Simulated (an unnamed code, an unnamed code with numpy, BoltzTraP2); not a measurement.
**Band extrema and thermoelectric coefficients of RbZnCl3 (invented, perovskite type)**

Aim: where do the bands of RbZnCl3 (invented, perovskite type) have their extrema, how heavy are electrons and holes, and what Seebeck coefficient follows?

Main program and level: unnamed code; DFT PBEsol, scalar-relativistic, plane waves, PAW.

This is a report of a sequence of runs, with most program output left out.

## (1) Set-up

Symmetry: Pm-3m, No. 221, cubic system. The conventional cell has a = 5.100 Å, b = 5.100 Å, c = 5.100 Å, α = 90.00°, β = 90.00°, γ = 90.00°. Rb has 12 Cl at 3.61 Å nearest. Nearest to Zn lie 6 Cl at 2.55 Å. Nearest to Cl lie 2 Zn at 2.55 Å and 4 Rb at 3.61 Å. Farther neighbours and most contacts between anions are not listed.

## (2) A first look on a coarse mesh

A cheap first run: it tells metal from semiconductor and sets the mesh and the occupations of what follows.

input.yaml

```yaml
crystal:
  lattice:
    - [5.1, 0.0, 0.0]
    - [0.0, 5.1, 0.0]
    - [0.0, 0.0, 5.1]
  atoms:
    - { symbol: Rb, position: [0.0, 0.0, 0.0] }
    - { symbol: Zn, position: [0.5, 0.5, 0.5] }
    - { symbol: Cl, position: [0.5, 0.5, 0.0] }
    - { symbol: Cl, position: [0.5, 0.0, 0.5] }
    - { symbol: Cl, position: [0.0, 0.5, 0.5] }
kpoints:
  mp_grid: { grid: [4, 4, 4] }
hamiltonian:
  xc: pbesol
scf:
  occupations: { method: gaussian, width: 0.1 }
output:
  forces: true
  stress: true
  eigenvalues: true
```

The run is started by

```
dft run input.yaml --threads 4 --pin off --max-ram 9216MiB --backend cpu --events-out ev --progress --plain --runs-dir out
```

It took 5.3 s on 4 threads of Intel Xeon Platinum 8259CL at 2.50GHz (Skylake/Cascade Lake), shared host; peak memory 0.47 GiB.

A gap read on the k-mesh alone can miss the band edges.

Numbers from this step:

```yaml
free_energy: -9687.3104 eV
pressure: -3.757 GPa
energy_per_atom: -1937.4621 eV
volume_per_atom: 26.53 Å³
vbm_k: -0.5, -0.5, -0.5
cbm_k: 0, 0, 0
gap_on_the_ground_state_mesh: 1.082 eV
direct_gap_on_the_ground_state_mesh: 1.487 eV
```

The cell starts stretched (-3.8 GPa), and the mesh shows a gap of 1.08 eV.

## (3) Relaxing the structure

Gaps and masses hang on the geometry, which is therefore relaxed at this level first.

input.yaml, the sections that differ from step 2:

```yaml
kpoints:
  mp_grid: { grid: [6, 6, 6] }
scf:
  occupations: { method: gaussian, width: 0.02 }
output:
  forces: true
  stress: true
  eigenvalues: true
  write_density: true
  write_potential: true
  elf: true
  volumetric_format: npy
relax:
  adjacent_minimum: "off"
  f_tol: 0.005
  max_steps: 80
  cell: { stress_tol: 0.05 }
# crystal, hamiltonian: as in step 2
```

It took 10 s on 4 threads; peak memory 0.56 GiB; 36 s of CPU time.

Relaxation path:

```csv
step,energy less that of the first step (eV),largest force component (eV/Å),pressure (GPa),volume (Å³)
1,0.0000,0.0000,-3.75,132.65
2,-0.1734,0.0000,-1.62,122.72
3,-0.1996,0.0000,0.51,116.12
4,-0.2016,0.0000,-0.04,117.63
5*,-0.1997,0.0000,-0.05,117.63
```

Relaxation steps marked * repeat the geometry before them on a plane-wave basis chosen anew for their cell, so energy and pressure can jump there.

Forces are held to the 48 operations that the run works with; a distortion that breaks them can't arise in this run.

```csv
"conventional cell, symmetrised",before,after,change
a (Å),5.100,4.900,-3.9 %
b (Å),5.100,4.900,-3.9 %
c (Å),5.100,4.900,-3.9 %
volume (Å³/atom),26.53,23.53,-11.3 %
```

Final coordinates:

```
Rb Zn Cl
1.0
     4.89979    0.00000    0.00000
     0.00000    4.89979    0.00000
     0.00000    0.00000    4.89979
Rb Zn Cl
1 1 3
Direct
  0.00000 0.00000 0.00000
  0.50000 0.50000 0.50000
  0.50000 0.50000 0.00000
  0.50000 0.00000 0.50000
  0.00000 0.50000 0.50000
```

Numbers from this step:

```
free energy                         : -9687.5110 eV
pressure                            : -0.04553 GPa
energy per atom                     : -1937.5022 eV
volume per atom                     : 23.53 Å³
gap on the ground-state mesh        : 1.484 eV
direct gap on the ground-state mesh : 1.931 eV
```

Electrostatic potential energy in the ac plane at fractional y = 0.500, with atoms of Zn and Cl within 0.2 Å of it. With pseudopotentials it is smooth inside the atoms' cores, unlike the true potential.

Values in eV, 14 rows by 14 columns, each cell a mean:
```
 10  10  10   9   3 -22 -43 -45 -37  -8   7  10  10  10
 10  10  10   9   7  -5 -22 -27 -16   2   8  10  10  10
  9  10  10  10   8   5   0  -2   2   7   9  10  10  10
  6   7   9   9   8   5   3   2   4   6   8   9   8   7
-12  -4   5   7   5  -2 -12 -15  -8   2   6   7   2  -8
-41 -29  -6   4   1 -18 -30 -33 -26  -8   4   2 -16 -37
-46 -41 -14   2  -3 -25 -38 -41 -33 -15   2  -2 -27 -45
-45 -36 -10   3  -1 -22 -35 -38 -30 -12   3   0 -22 -43
-28 -15   1   6   4  -9 -22 -25 -18  -2   5   5  -5 -22
  2   5   8   8   7   4  -1  -3   1   5   8   8   7   3
  9   9  10   9   8   6   3   2   4   7   9  10   9   9
 10  10  10  10   8   1 -10 -14  -6   5   9  10  10  10
 10  10  10   9   5 -15 -36 -41 -29  -4   7  10  10  10
 10  10  10   9   2 -28 -45 -46 -41 -12   6   9  10  10
```
Columns run along a (4.9 Å; values clipped at the 3rd and 97th percentile), rows up along c (4.9 Å). Atoms in or near the plane, at fractional coordinates: Zn at (0.50, 0.50), Cl at (0.50, 0.00), Cl at (0.00, 0.50).

ELF in the ac plane at fractional y = 0.500, with atoms of Zn and Cl within 0.2 Å of it. It is the smooth field of the valence electrons, not physical close to the nuclei.

Ten even steps from '0' (0.00) to '9' (0.88), each cell a mean:
```
00169976898400
00037999995100
53113678752014
87411223211258
99731111111599
89951100012798
47961000013896
68951100012797
99841110112699
99621111111379
75202456531136
21026899974101
00159987997300
00279964898500
```
Columns run along a (4.9 Å), rows up along c (4.9 Å). Atoms in or near the plane, at fractional coordinates: Zn at (0.50, 0.50), Cl at (0.50, 0.00), Cl at (0.00, 0.50).

Valence density in the ac plane at fractional y = 0.500, with atoms of Zn and Cl within 0.2 Å of it. It is the smooth field of the valence electrons, not physical close to the nuclei.

Ten steps, logarithmic in the rise over the least value, from '_' (0 e/Å³) to '@' (28 e/Å³), each cell a mean:
```
________::------==--..______
________..::------::..______
__________..::::::..________
....______........______....
--::....__..::::::..__..::--
====::....--**##++::..::--==
::----::..==%%@@##::..::----
--==--....--##%%**::..::----
==--::....::--==--......::--
::....____........______..::
__________....::....________
________..::----::..________
________..--==--==::..______
________::==--::==--..______
```
Columns run along a (4.9 Å), rows up along c (4.9 Å). Atoms in or near the plane, at fractional coordinates: Zn at (0.50, 0.50), Cl at (0.50, 0.00), Cl at (0.00, 0.50).

## (4) Relaxing the structure

This relaxation starts from the cell in which the run before ended, with a plane-wave basis chosen for that cell.

input.yaml: that of step 3 with these lines changed.

```diff
@@ -2,5 +2,5 @@
   lattice:
-    - [5.1, 0.0, 0.0]
-    - [0.0, 5.1, 0.0]
-    - [0.0, 0.0, 5.1]
+    - [4.8997854078, 0.0, 0.0]
+    - [0.0, 4.8997854078, 0.0]
+    - [0.0, 0.0, 4.8997854078]
   atoms:
```

Wall time 3.9 s (4 threads); peak memory 0.52 GiB.

Little changed from the start: no atom moved by 0.005 Å and no cell edge by 0.1 %.

This step gave:

```yaml
pressure: -0.04552 GPa
```

## (5) Tight relaxation

The runs that follow take small differences, which need a base closer to rest than an ordinary relaxation gives.

input.yaml, the sections that differ from step 4:

```yaml
scf:
  occupations: { method: fixed }
output:
  forces: true
  stress: true
  eigenvalues: true
relax:
  adjacent_minimum: "off"
  f_tol: 0.001
  max_steps: 60
  cell: { stress_tol: 0.01 }
# crystal, kpoints, hamiltonian: as in step 4
```

It took 6.8 s on 4 threads; peak memory 0.52 GiB; 24 s of CPU time.

Little changed from the start: no atom moved by 0.005 Å and no cell edge by 0.1 %.

This step gave:

| Quantity | Value |
| --- | --- |
| pressure | 4.41e-6 GPa |
| volume per atom | 23.50 Å³ |
| gap on the ground-state mesh | 1.488 eV |
| direct gap on the ground-state mesh | 1.935 eV |

## (6) Band mesh and path

A mesh of 10×10×10 points at fixed density shows where the extrema lie and feeds the interpolation.

input.yaml

```yaml
crystal:
  lattice:
    - [4.8979871167, 0.0, 0.0]
    - [0.0, 4.8979871167, 0.0]
    - [0.0, 0.0, 4.8979871167]
  atoms:
    - { symbol: Rb, position: [0.0, 0.0, 0.0] }
    - { symbol: Zn, position: [0.5, 0.5, 0.5] }
    - { symbol: Cl, position: [0.5, 0.5, 0.0] }
    - { symbol: Cl, position: [0.5, 0.0, 0.5] }
    - { symbol: Cl, position: [0.0, 0.5, 0.5] }
kpoints:
  mp_grid: { grid: [6, 6, 6] }
  band_path:
    path:
      - [[0.0, 0.0, 0.0], [0.0, 0.5, 0.0], [0.5, 0.5, 0.0], [0.0, 0.0, 0.0], [0.5, 0.5, 0.5], [0.0, 0.5, 0.0]]
      - [[0.5, 0.5, 0.5], [0.5, 0.5, 0.0]]
    npoints: 8
hamiltonian:
  xc: pbesol
scf:
  occupations: { method: gaussian, width: 0.01 }
  n_extra_bands: 11
output:
  eigenvalues: true
  boltztrap: { nscf_kmesh: [10, 10, 10] }
checkpoint:
  read: start.run
  write: ck
  compress: false
  write_wavefunctions: false
  write_every: 100000
```

It took 5.3 s on 4 threads; peak memory 0.5 GiB.

This step gave:

| Quantity | Value |
| --- | --- |
| free energy | -9687.5111 eV |

The electronic bands at the labelled points (eV, zero at the Fermi level of the run; v1 is the highest filled band, c1 the lowest empty one):

```csv
point,v4,v3,v2,v1,c1,c2,c3
Γ,-1.58,-1.19,-1.19,-1.19,0.74,5.01,5.94
halfway,-1.67,-1.67,-1.32,-1.32,2.07,5.86,6.50
X,-1.76,-1.76,-1.45,-1.45,3.77,6.82,7.39
halfway,-1.84,-1.67,-1.23,-1.13,4.29,7.04,7.59
M,-1.92,-1.92,-0.80,-0.77,5.72,6.60,6.60
halfway,-1.76,-1.49,-1.46,-1.02,2.83,6.48,6.97
Γ,-1.58,-1.19,-1.19,-1.19,0.74,5.01,5.94
halfway,-2.12,-1.19,-1.05,-1.05,3.34,6.62,7.22
R,-0.78,-0.74,-0.74,-0.74,5.42,5.42,5.42
halfway,-1.38,-1.27,-1.12,-1.05,4.60,6.51,7.20
X,-1.76,-1.76,-1.45,-1.45,3.77,6.82,7.39
jump to R,-0.78,-0.74,-0.74,-0.74,5.42,5.42,5.42
halfway,-1.18,-1.18,-0.79,-0.76,5.75,5.99,5.99
M,-1.92,-1.92,-0.80,-0.77,5.72,6.60,6.60
```

On this path the gap is indirect, 1.49 eV, with the valence top at R and the conduction bottom at Γ. The least direct gap is 1.94 eV.

## (7) Curvature at the band edges

The curvature is taken from levels at small steps around each extremum, in 13 directions and at two step lengths.

input.yaml, the sections that differ from step 6:

```yaml
kpoints:
  mp_grid: { grid: [6, 6, 6] }
output:
  eigenvalues: true
  eigenstates:
    kpoints:
      - [0.0, 0.0, 0.0]
      - [0.006236311, 0.0, 0.0]
      - [0.0, 0.006236311, 0.0]
      - [0.0, 0.0, 0.006236311]
      - [0.004409738, 0.004409738, 0.0]
      - [0.004409738, -0.004409738, 0.0]
      - [0.004409738, 0.0, 0.004409738]
      - [0.004409738, 0.0, -0.004409738]
      [... 98 more points cut here ...]
# crystal, hamiltonian, scf, checkpoint: as in step 6
```

Run time: 6.5 s. Hardware: 4 threads; peak memory 0.55 GiB.

This step gave:

| Item | Value |
| --- | --- |
| gap | 1.488 eV |
| least direct gap at the extrema | 1.935 eV |

Principal masses from central differences at 0.008 and 0.03 1/Å; none where several bands meet, where no mass tensor could be fitted or where the gap at the point is too small for a parabola. Band extrema:

```csv
band,point,k1,k2,k3,valleys in the zone,degeneracy,E - E_VBM (eV),direct gap there (eV),m1 (m_e),m2 (m_e),m3 (m_e),DOS mass of one valley (m_e),conductivity mass (m_e),non-parabolicity (1/eV)
conduction,Γ,0,0,0,1,1,1.488,1.935,0.221,0.221,0.221,0.221,0.221,-
valence,R,-0.5,-0.5,-0.5,1,3,0,6.166,-,-,-,-,-,-
```

Cartesian directions of the cell. Directional masses, by row:

```csv
band,point,branch from the edge,offset from the edge (eV),m along 100 (m_e),m along 010 (m_e),m along 001 (m_e),m along 110 (m_e),m along 101 (m_e),m along 011 (m_e),m along 111 (m_e)
conduction,Γ,1,0,0.221,0.221,0.221,0.221,0.221,0.221,0.221
valence,R,1,0,24.5,24.5,24.5,2.55,2.55,2.55,1.97
valence,R,2,0,0.776,0.776,0.776,1.07,1.07,1.07,1.02
valence,R,3,0,0.776,0.776,0.776,0.844,0.844,0.844,1.02
```

Band alignment, in eV, zero at the valence-band maximum:

```csv
,energy (eV)
conduction Γ,1.49
valence R,0.00
valence R,0.00
valence R,0.00
```

The refined gap is 1.488 eV, within a few meV of the value on the ground-state mesh. The valence top is threefold here, which spin–orbit coupling would split.

## (8) Transport from the interpolated bands

The bands are interpolated by star functions and summed on a fine mesh. With rigid bands and one relaxation time τ, the Seebeck coefficient is free of τ and the conductivities scale with it.

This step: DFT PBEsol, scalar-relativistic, plane waves, PAW (unnamed code with numpy post-processing).

Numbers from this step:

| Quantity | Value |
| --- | --- |
| hole density-of-states mass at 300 K | 7.82 m_e, all valleys |
| electron density-of-states mass at 300 K | 0.221 m_e, all valleys; rough where light |
| gap used | 1.488 eV |

Rigid bands, constant relaxation time; rows that the mesh does not resolve are left out; x, y and z agree. Transport, by row, the first 40 of 45 rows:

```csv
T (K),"doping (cm^-3, + holes)",mu - E_VBM (eV),S x (uV/K),sigma/tau x (1/(Ω m s)),kappa_e/tau x (W/(m K s)),S² sigma/tau x (W/(m K² s)),"R_H, B along z (cm³/C)",Lorenz number (1e-8 V²/K²),conductivity mass (m_e),minority/majority carriers,mean S with tau ~ 1/DOS (uV/K)
300,-1.00e21,2.668,-8.6,7.31e19,5.23e14,5.37e9,-0.00611,2.38,0.385,8.30e-46,-3.7
300,-3.00e20,2.096,-19,2.72e19,1.95e14,9.77e9,-0.0206,2.39,0.311,1.10e-35,-13.7
300,-1.00e20,1.805,-34,1.03e19,7.44e13,1.18e10,-0.0626,2.42,0.275,2.60e-30,-18.6
300,-3.00e19,1.636,-69.7,3.41e18,2.31e13,1.66e10,-0.208,2.26,0.248,5.90e-27,-41.5
300,-3.00e18,1.502,-211.1,3.65e17,2.13e12,1.63e10,-2.1,1.95,0.231,1.10e-23,-168.8
300,-1.00e18,1.466,-299.4,1.23e17,6.98e11,1.10e10,-6.3,1.9,0.23,1.30e-22,-253.5
300,-1.00e17,1.404,-494.7,1.23e16,6.91e10,3.01e9,-63.1,1.87,0.229,1.40e-20,-447
300,1.00e17,0.2226,978.5,1.50e15,8.48e9,1.44e9,46.9,1.88,1.87,1.50e-20,920
300,1.00e18,0.1631,780.1,1.50e16,8.48e10,9.15e9,4.69,1.88,1.87,1.50e-22,721.6
300,3.00e18,0.1346,685.4,4.51e16,2.54e11,2.12e10,1.56,1.88,1.87,1.60e-23,627.1
300,1.00e19,0.1034,581.8,1.50e17,8.48e11,5.09e10,0.469,1.88,1.87,1.50e-24,523.7
300,3.00e19,0.0747,487.5,4.51e17,2.54e12,1.07e11,0.156,1.88,1.87,1.60e-25,430.2
300,1.00e20,0.0427,385,1.50e18,8.45e12,2.23e11,0.0468,1.87,1.88,1.40e-26,330.3
300,3.00e20,0.0116,293.6,4.50e18,2.52e13,3.88e11,0.0155,1.86,1.88,1.40e-27,245.8
300,1.00e21,-0.0283,198.1,1.51e19,8.31e13,5.92e11,0.00463,1.84,1.87,8.90e-29,169.1
600,-3.00e20,2.091,-35.8,2.69e19,3.84e14,3.44e10,-0.0207,2.38,0.315,1.50e-17,-17.5
600,-1.00e20,1.798,-66.8,1.02e19,1.39e14,4.54e10,-0.0625,2.27,0.277,1.30e-14,-38.8
600,-3.00e19,1.62,-127,3.32e18,4.14e13,5.36e10,-0.208,2.08,0.254,1.40e-12,-85.6
600,-1.00e19,1.524,-203,1.15e18,1.34e13,4.73e10,-0.627,1.95,0.246,2.60e-11,-156.3
600,-3.00e18,1.446,-299.1,3.49e17,3.96e12,3.12e10,-2.09,1.89,0.242,3.90e-10,-249.7
600,-1.00e18,1.385,-391.4,1.17e17,1.31e12,1.79e10,-6.28,1.87,0.241,3.90e-9,-341
600,-1.00e17,1.264,-588.8,1.17e16,1.31e11,4.06e9,-62.8,1.86,0.241,4.00e-7,-537.8
600,1.00e17,0.5023,1050,1.54e15,1.35e10,1.69e9,45,1.46,1.84,4.10e-7,1025
600,1.00e18,0.3832,851.4,1.54e16,1.34e11,1.11e10,4.5,1.46,1.84,4.00e-9,828.5
600,3.00e18,0.3264,756.7,4.60e16,4.03e11,2.64e10,1.5,1.46,1.84,4.50e-10,733.9
600,1.00e19,0.2641,653,1.54e17,1.34e12,6.54e10,0.45,1.46,1.84,4.00e-11,630.2
600,3.00e19,0.2071,558.4,4.60e17,4.03e12,1.44e11,0.15,1.46,1.84,4.50e-12,535.7
600,1.00e20,0.1441,454.7,1.54e18,1.35e13,3.17e11,0.045,1.46,1.84,4.00e-13,432.6
600,3.00e20,0.0852,360.2,4.61e18,4.05e13,5.98e11,0.015,1.47,1.83,4.20e-14,339.7
600,1.00e21,0.0156,257,1.54e19,1.37e14,1.02e12,0.00447,1.48,1.83,3.30e-15,240.8
900,-3.00e20,2.083,-53.4,2.67e19,5.57e14,7.59e10,-0.0208,2.32,0.317,2.10e-11,-24.8
900,-1.00e20,1.784,-96.9,1.00e19,1.95e14,9.42e10,-0.0626,2.16,0.281,3.00e-9,-58.9
900,-3.00e19,1.593,-170.7,3.23e18,5.77e13,9.41e10,-0.209,1.99,0.262,1.20e-7,-123
900,-1.00e19,1.475,-254.2,1.10e18,1.89e13,7.14e10,-0.628,1.9,0.255,1.60e-6,-202.6
900,-3.00e18,1.37,-353.6,3.35e17,5.64e12,4.19e10,-2.09,1.87,0.252,2.10e-5,-300.4
900,-1.00e18,1.281,-446.9,1.12e17,1.89e12,2.24e10,-6.28,1.87,0.252,2.00e-4,-393.3
900,-1.00e17,1.103,-637.8,1.15e16,3.04e11,4.67e9,-61.3,2.95,0.251,0.019,-589.2
900,1.00e17,0.7964,819.3,1.76e15,7.63e11,1.18e9,-18,48.3,1.64,0.019,-855.9
900,1.00e18,0.6193,879.9,1.51e16,2.62e11,1.17e10,4.28,1.93,1.87,2.00e-4,444.7
900,3.00e18,0.5341,788,4.51e16,5.54e11,2.80e10,1.45,1.37,1.87,2.20e-5,714.5
```

Mean of the diagonal. Seebeck coefficient against p-type doping:

```csv
p-type doping (cm^-3),300 K (μV/K),600 K (μV/K),900 K (μV/K)
1.0e17,978,1050,819
1.0e18,780,851,880
3.0e18,685,757,788
1.0e19,582,653,684
3.0e19,488,558,590
1.0e20,385,455,486
3.0e20,294,360,391
1.0e21,198,257,287
```

The density of states has structure finer than the step of the table below, so its rows give means over 0.2 eV, whole bins alone (the curve runs from -1.5 to 2.98 eV). Peaks (eV: height): -1.26: 6.83, -1.00: 9.74, -0.46: 9.90.

Table of density of states by energy, zero at the valence-band maximum; means over each step:

```csv
energy (eV),density of states (states/eV/cell)
-1.4,5.00
-1.2,5.02
-1.0,7.84
-0.8,6.93
-0.6,8.67
-0.4,8.39
-0.2,6.44
0.0,2.24
0.2,0
0.4,0
0.6,0
0.8,0
1.0,0
1.2,0
1.4,4.0e-4
1.6,0.0289
1.8,0.0594
2.0,0.0883
2.2,0.115
2.4,0.146
2.6,0.180
2.8,0.208
```

Settings: bands on 10×10×10 points, 416 star functions (5 a point), sums on 70×70×70; no shift of the gap.

The thermal density-of-states mass of electrons, 0.22 mₑ, agrees with 0.22 mₑ from the curvature and the valley count.

(Part 1 of 2 ends here.)

[Launcher and loader lines and one remark on files are left out of these logs.]

[Logs are printed without paths, hosts, clocks, repeated set-up lines and the standing remarks that a program may print on its own settings, such as how far it seeks lower states.]

[Hosts, paths, dates, database ids (printed as entryN), source tags and the programs' standing remarks are cut or masked in the printed files.]
